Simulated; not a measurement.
# Au(111) / 1 layer Al(111) / Au(111): resistance against film thickness, part 3 of 3

Wanted: interface resistance and thickness dependence for Au(111) / 1 layer Al(111) / Au(111).

unnamed code; plane-wave DFT, PBEsol, PAW files; ballistic transport by layer matching (Landauer), zero bias.

So far. Step 5 (With 7 layers, k-mesh 15×15×1, film layers 7): The conductance of the junction is 7.8e14 S/m², 7.6 % over the 7.3e14 S/m² of the last finished run, no more than the error estimates, leads' steps apart, of 4.1 and 5.3 % together.

**6. With 9 layers, k-mesh 15×15×1, film layers 9 (continued)**

Per spin. Table of transmission, zone mean by energy, zero at the Fermi level:

```tsv
energy (eV)	transmission, zone mean
-0.270	0.679
-0.234	0.679
-0.198	0.669
-0.162	0.661
-0.126	0.656
-0.090	0.652
-0.054	0.655
-0.018	0.658
0.018	0.656
0.054	0.643
0.090	0.640
0.126	0.652
0.162	0.669
0.198	0.689
0.234	0.701
0.270	0.686
```

The conductance of the junction is 7.0e14 S/m², 10 % under the 7.8e14 S/m² of the last finished run.

**7. Cost and result by level**

Times are for 4 threads of Arm Neoverse V2, shared host. The runs compared:

```tsv
no.	film layers	area resistance that the stack adds (contact term taken off, spin by spin) (fΩ m²)	conductance of the junction (S/m²)	time	memory (GiB)
1	1	0.1369	7.65e14	78 s	0.86
2	3	0.08634	7.96e14	86 s	1.1
3	5	0.2031	7.28e14	1.7 min	1.3
4	7	0.1064	7.83e14	43 s	1.1
5	9	0.2519	7.03e14	2 min	1.7
```

**8. With 3 layers**

The run is repeated with changed settings as a check of sensitivity.

This step: plane-wave DFT, PBEsol, PAW files; ballistic transport by layer matching (Landauer), zero bias; changed: output.transmission.temperature = 400.0.

System of this step: Au(111) / 3 layers Al(111) / Au(111). The cell holds 11 atoms: 8 Au and 3 Al. Cell: a = 2.884 Å, b = 2.884 Å, c = 25.798 Å, α = 86.8°, β = 93.2°, γ = 120.0°. It derives from Au and Al. Regions: lead, 8 atoms (8 Au); films, 3 atoms (3 Al). The structure is stacked along c, and the current runs across the ab planes.

Contents of input.yaml:

```yaml
crystal:
  lattice:
    - [2.8837582304, 0.0, 0.0]
    - [-1.4418791152, 2.4974078859, 0.0]
    - [-1.4418791152, 0.8324692953, 25.7441919089]
  atoms:
    - { symbol: Au, position: [0.0152434301, 0.9847565699, 0.0457302902] }
    - { symbol: Au, position: [0.3790636236, 0.6209363764, 0.1371908707] }
    - { symbol: Au, position: [0.742883817, 0.257116183, 0.2286514511] }
    - { symbol: Au, position: [0.1067040105, 0.8932959895, 0.3201120316] }
    - { symbol: Al, position: [0.4701871826, 0.5298128174, 0.4105615479] }
    - { symbol: Al, position: [0.8333333333, 0.1666666667, 0.5] }
    - { symbol: Al, position: [0.196479484, 0.803520516, 0.5894384521] }
    - { symbol: Au, position: [0.5599626561, 0.4400373439, 0.6798879684] }
    - { symbol: Au, position: [0.9237828496, 0.0762171504, 0.7713485489] }
    - { symbol: Au, position: [0.2876030431, 0.7123969569, 0.8628091293] }
    - { symbol: Au, position: [0.6514232366, 0.3485767634, 0.9542697098] }
kpoints:
  mp_grid: { grid: [15, 15, 1] }
hamiltonian:
  xc: pbesol
scf:
  occupations: { method: fermi_dirac, width: 0.1 }
output:
  transmission:
    leads: [[0, 1]]
    kmesh: [30, 30]
    e_range: [-0.27, 0.27]
    de: 0.036
    temperature: 400.0
  write_potential: true
  write_density: true
  volumetric_format: npy
```

The run is started by

```sh
dft run input.yaml --threads 4 --pin off --max-ram 8192MiB --backend cpu --events-out ev --progress --plain --runs-dir out
```

Numbers of over 12 decimals in the logs are rounded to 6 here.

The log of the run:

```text
[...]
Crystal: 11 atoms, lattice volume = 185.408 Å³
Basis set: ecut = 420 eV, 3609 PW (Γ)
Bands: 97, of which v1, the nominal top of the filled ones, is band 81 counted from 1 (80 counted from 0)
Symmetry: 4 space group operations
k-points: 64 of 225
[...]
SCF iter   1: F=—  HF=-105630.997897 eV  |F-HF|=—  |Δ(HF+E_count)|=         —  Δρ=6.61e-3  dr2=1.15e0  ethr=1.77e-3  ⟨swp⟩=5.4  Hψ=21762  notcnv=0  defer=214
[...]
SCF iter   9: F=-105630.962770 eV  HF=-105630.962770 eV  |F-HF|=2.50e-8  |Δ(HF+E_count)|=   3.22e-8  Δρ=2.11e-6  dr2=2.82e-8  ethr=6.21e-11  ⟨swp⟩=9.2  Hψ=19027  notcnv=0
SCF 1 converged in 9 iterations: F = -105630.962770 eV  dr2 = 2.82e-8
[...]
transmission: 943 of 9399 steps passed
transmission: 1883 of 9399 steps passed
[...]
transmission: 9399 of 9399 steps passed
SCF converged after 9 iterations
Free energy (F): -105630.962770 eV
[...]
Internal energy: -105630.852445 eV  (E = F + TS)
E sigma→0 (E₀):  -105630.907608 eV
Entropy (-TS):   -0.110325 eV (-10.030 meV/atom)
Fermi energy:    17.259517 eV
[...]
--- Band table (eV; the first three rows and the last of 64) ---
  k-point 0: bands = [... 77 lower, 14.5834, 14.9300, 14.9308, 15.0846, 15.1870, 15.1881, 16.7931, 19.5063, ... 12 higher]
  k-point 1: bands = [... 77 lower, 14.5945, 14.7935, 14.9400, 15.1975, 15.5655, 15.8536, 17.1880, 19.5601, ... 12 higher]
  k-point 2: bands = [... 77 lower, 14.7234, 14.9627, 15.2027, 15.2228, 16.3870, 16.4857, 18.1078, 19.7086, ... 12 higher]
  k-point 63: bands = [... 77 lower, 16.1658, 16.7818, 17.1435, 17.2959, 17.4997, 17.9035, 18.6807, 18.8018, ... 12 higher]
--- Transmission ---
  basis      : 61 plane waves across, 39 finite elements along
  points     : 241, standing for a mesh of 30 x 30
[...]
filled         : 18.4 meV over the level at which it is neutral
    channels       : 7.966667e-1 a spin
[...]
slowest decay  : 0.0875 /Å at (-0.0667, 0.0667)
  junction   : crystal 0 to crystal 0, 0.70 to 24.09 Å
    transmission   : 7.421707e-1 a spin
[...]
resistance     : 8.5096e-5 Ω µm² beyond half of each lead's own
```

Elapsed: 88 s, on 4 threads of Arm Neoverse V2, shared host; peak memory 1.1 GiB; 5.5 min of CPU time.

This step gave:

- free energy: -105630.9628 eV
- energy at zero smearing: -105630.9076 eV
- Fermi energy: 17.26 eV
- step of the lead's potential: 2.8 meV
- ballistic conductance of the lead: 8.53e14 S/m²
- estimated errors of the lead's conductance: 0, 4, 0.1 % (band edges, k-mesh, distance from neutral)
- lead conductance per cell: 0.7929 G₀
- conductance of the junction: 7.95e14 S/m²
- junction conductance per cell: 0.7392 G₀
- estimated errors of the junction's conductance: 0, 0, 3.5, 0.2, 0.1 % (energy step, band edges, k-mesh, leads' steps, distance from neutral)
- area resistance that the stack adds (contact term taken off, spin by spin): 0.08510 fΩ m²

Per spin. Table of transmission, zone mean by energy, zero at the Fermi level:

```tsv
energy (eV)	transmission, zone mean
-0.270	0.725
-0.234	0.727
-0.198	0.729
-0.162	0.731
-0.126	0.732
-0.090	0.734
-0.054	0.736
-0.018	0.739
0.018	0.742
0.054	0.743
0.090	0.741
0.126	0.743
0.162	0.745
0.198	0.756
0.234	0.771
0.270	0.776
```

With the changed settings the conductance of the junction moves by -0.082 % from the earlier run's 8.0e14 S/m².

**9. Outcome**

* area resistance, 1 layer: 0.137 fΩ m²
* area resistance, 3 layers: 0.0863 fΩ m²
* area resistance, 5 layers: 0.203 fΩ m²
* area resistance, 7 layers: 0.106 fΩ m²
* area resistance, 9 layers: 0.252 fΩ m²

The stack adds 0.14 fΩ m² with 1 layer and 0.25 fΩ m² with 9. From 3 to 9 layers it grows by 192 %; nothing scatters inside a perfect film, so this is no ohmic growth, and the error estimates, with the leads' steps, cover part of it. Atoms sit on ideal sites and aren't relaxed. Spin-orbit coupling is left out, which matters for Au. Al(111) is stretched by 0.75 % in plane to fit Au(111).

[Logs are printed without paths, hosts, clocks, repeated set-up lines and the standing remarks that a program may print on its own settings, such as how far it seeks lower states.]

[Hosts, paths, dates, database ids (printed as entryN), source tags and the programs' standing remarks are cut or masked in the printed files.]
